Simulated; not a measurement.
# Band gap of GaN (honeycomb bilayer) from density functionals to GW

Aim: the gap of GaN (honeycomb bilayer) at several levels of theory on one structure, with the time that each takes.

Main program and level: unnamed code; density functionals, hybrids and G0W0, plane waves, PAW.

Most raw output is cut from this account.

### Step 1. The structure

The cell holds 4 atoms: 2 Ga and 2 N. Its edges and angles: a = 3.211 Å, b = 3.211 Å, c = 29.400 Å, α = 90.0°, β = 90.0°, γ = 120.0°. Regions: layer 1 (GaN-hc), 2 atoms (1 Ga and 1 N); layer 2 (GaN-hc), 2 atoms (1 Ga and 1 N). Vacuum lies along c.

The structure was relaxed with PBE-D3(BJ). The runs that relaxed it are not among those shown. The Coulomb interaction is cut off across the vacuum.

### Step 2. PBE on the 9×9×1 mesh

The cheap functional maps the bands first; the places of the edges decide which points the dearer methods must see.

This step: DFT, PBE, plane waves, PAW; PAW set soft_1.

Input file input.yaml:

```yaml
crystal:
  lattice:
    - [3.2113904918, 0.0, 0.0]
    - [-1.6056952459, 2.7811457474, 0.0]
    - [0.0, 0.0, 29.4]
  atoms:
    - { symbol: Ga, position: [0.3333333333, 0.6666666667, 0.4485857969] }
    - { symbol: "N", position: [0.6666666667, 0.3333333333, 0.4473506236] }
    - { symbol: Ga, position: [0.0, 0.0, 0.5521986251] }
    - { symbol: "N", position: [0.3333333333, 0.6666666667, 0.5526493764] }
  periodic: [true, true, false]
kpoints:
  mp_grid: { grid: [9, 9, 1] }
  band_path:
    path:
      - [0, 0, 0]
      - [0.5, 0, 0]
      - [0.3333333333333, 0.3333333333333, 0]
      - [0, 0, 0]
    npoints: 10
hamiltonian:
  xc: pbe
  pseudopotentials: { kind: paw, paw: { folder: soft_1 } }
scf:
  occupations: { method: fermi_dirac, width: 0.02 }
  n_extra_bands: 5
output:
  eigenvalues: true
  write_density: true
  write_potential: true
  elf: true
  volumetric_format: npy
```

On the command line:

```sh
dft run input.yaml --threads 4 --pin off --max-ram 17510MiB --backend cpu --events-out ev --progress --plain --runs-dir out
```

Wall time 8.1 s (4 threads of Arm Neoverse N1, shared host); peak memory 0.5 GiB; 31 s of CPU time.

This step gave:

```
filled bands                    : 18
gap                             : 1.687 eV
valence top at                  : K
conduction bottom at            : Γ
least direct gap                : 1.934 eV
cell height                     : 29.4 Å
thickness between outer atoms   : 3.096 Å
ionisation potential (top face) : 4.878 eV
electron affinity (top face)    : 3.191 eV
```

The gap is indirect, with the least direct gap 0.25 eV higher.

### Step 3. PBE+SOC on the 9×9×1 mesh

Spin-orbit coupling can split or shift the edges; a non-collinear run measures by how much.

This step: DFT, PBE with spin-orbit coupling, plane waves, PAW; PAW set soft_1.

input.yaml, the sections that differ from step 2:

```yaml
kpoints:
  mp_grid: { grid: [9, 9, 1] }
  band_path:
    path: [[0.0, 0.0, 0.0], [0.5, 0.0, 0.0], [0.3333333333, 0.3333333333, 0.0]]
    npoints: 1
hamiltonian:
  xc: pbe
  pseudopotentials: { kind: paw_fr, paw: { folder: soft_1 } }
scf:
  occupations: { method: fixed }
  n_extra_bands: 10
magnetization:
  noncollinear: true
  spin_orbit: true
# crystal, output: as in step 2
```

Wall time 32 s (4 threads); peak memory 1.3 GiB.

This step gave:

```yaml
gap: 1.684 eV
valence_top_at: K
conduction_bottom_at: Γ
least_direct_gap: 1.928 eV
cell_height: 29.4 Å
thickness_between_outer_atoms: 3.096 Å
ionisation_potential_top_face: 4.875 eV
electron_affinity_top_face: 3.190 eV
```

The gap is that of PBE.

### Step 4. HSE06 on the 6×6×1 mesh

HSE06 mixes in a quarter of exact exchange at short range. Exchange couples all pairs of k points, which makes a full band path dear, so levels are read on the mesh and at chosen points.

This step: DFT, HSE06, plane waves, PAW; PAW set soft_1.

input.yaml, the sections that differ from step 3:

```yaml
kpoints:
  mp_grid: { grid: [6, 6, 1] }
  band_path:
    path: [[0.0, 0.0, 0.0], [0.5, 0.0, 0.0], [0.3333333333, 0.3333333333, 0.0]]
    npoints: 1
hamiltonian:
  xc: hse06
  pseudopotentials: { kind: paw, paw: { folder: soft_1 } }
scf:
  occupations: { method: fixed }
  n_extra_bands: 5
# crystal, output: as in step 3
# magnetization: removed
```

It took 84 s on 4 threads; peak memory 2.9 GiB; 5.1 min of CPU time.

Numbers from this step:

* gap: 2.941 eV
* valence top at: K
* conduction bottom at: Γ
* least direct gap: 3.130 eV
* ionisation potential (top face): 5.580 eV
* electron affinity (top face): 2.639 eV

The gap stands +1.25 eV against PBE.

### Step 5. G0W0@PBE, 6×6×1 mesh, 387 empty bands, screening to 75 eV, PAW set soft_1 files

Now the one-shot GW correction: screening in the RPA, then the self-energy of the levels asked for. This step takes PAW set soft_1 files.

This step: G0W0 on PBE, plane waves, PAW; PAW set soft_1.

Input file input.yaml:

```yaml
crystal:
  lattice:
    - [3.2113904918, 0.0, 0.0]
    - [-1.6056952459, 2.7811457474, 0.0]
    - [0.0, 0.0, 29.4]
  atoms:
    - { symbol: Ga, position: [0.3333333333, 0.6666666667, 0.4485857969] }
    - { symbol: "N", position: [0.6666666667, 0.3333333333, 0.4473506236] }
    - { symbol: Ga, position: [0.0, 0.0, 0.5521986251] }
    - { symbol: "N", position: [0.3333333333, 0.6666666667, 0.5526493764] }
  periodic: [true, true, false]
kpoints:
  mp_grid: { grid: [6, 6, 1] }
hamiltonian:
  xc: pbe
  pseudopotentials: { kind: paw, paw: { folder: soft_1 } }
scf:
  occupations: { method: fixed }
  convergence: { dr2_threshold: 1.0e-10 }
gw:
  n_empty_bands: 387
  ecut_chi: 75.0
  qp_bands: [v2, c2]
  qp_kpoints: band_edges
  screening: { model: contour_deformation }
```

Elapsed: 4.4 min, on 4 threads; peak memory 3.2 GiB; 17 min of CPU time.

Numbers from this step:

```
bands summed                                 : 405
plane waves in the screening matrix          : 365
G0W0 gap on the mesh                         : 3.242 eV
k of the valence top                         : 0.3333, 0.3333, 0
k of the conduction bottom                   : 0, 0, 0
starting gap on the mesh                     : 1.686 eV
least direct G0W0 gap on the computed points : 3.500 eV
```

The gap on the mesh goes from 1.69 eV to 3.24 eV, a correction of +1.56 eV. Between the two edge states, bare exchange in place of the xc potential would open the gap by 7.84 eV, and correlation takes back 6.29 eV.

### Step 6. The ladder

Times are wall times on 4 threads of Arm Neoverse N1, shared host, good to a factor of about two. G0W0 rows are gaps on the mesh, lowered by the amount that the mesh misses the start's edges, a rough step that assumes the same correction there, and left as they are where G0W0 moved an edge. Each GW time includes its own self-consistent start, and the row with a band path holds that path's cost.

```csv
level,mesh,"empty bands, cutoff",gap (eV),least direct gap (eV),time
PBE,9×9×1,-,1.69,1.93,8.1 s
PBE+SOC,9×9×1,-,1.68,1.93,32 s
HSE06,6×6×1,-,2.94,3.13,84 s
G0W0@PBE,6×6×1,"387, 75 eV",3.24,-,4.4 min
```

### Step 7. Outcome

```yaml
pbe: 1.69 eV
pbe_soc: 1.68 eV
hse06: 2.94 eV
g0w0_pbe: 3.24 eV (405 bands)
how_g0w0_is_read: gap on the mesh, lowered by the amount that the mesh misses the start's edges, a rough step that assumes the same correction there
known_limits: not at the basis limit; coarse mesh for a sheet; no spin-orbit coupling
```

In words: No functional comes within 0.25 eV of G0W0@PBE. Of the functionals, HSE06 lies nearest G0W0@PBE (−0.30 eV), at 0.32 times its time. Spin-orbit coupling changes the PBE gap by −0.003 eV; only rows marked SOC hold it. Bands and cutoff are finite, so the gap is not at the basis limit. The miss can reach some tenths of an eV and take either sign; the mesh is an error of its own. The mesh in the plane is coarse for a sheet; gap and any exciton binding can still move on denser ones.

[Paths, hosts, dates, memory and timing lines, banners, echoed tables and standing remarks are left out of the program output.]

[Logs are printed without paths, hosts, clocks, repeated set-up lines and the standing remarks that a program may print on its own settings, such as how far it seeks lower states.]

[Runs of the session that timed out or met a known fault of the program may be left out.]

[Cells called generated may have been cut or substituted from an entry of the Crystallography Open Database or the Materials Project.]

[Hosts, paths, dates, database ids (printed as entryN), source tags and the programs' standing remarks are cut or masked in the printed files.]
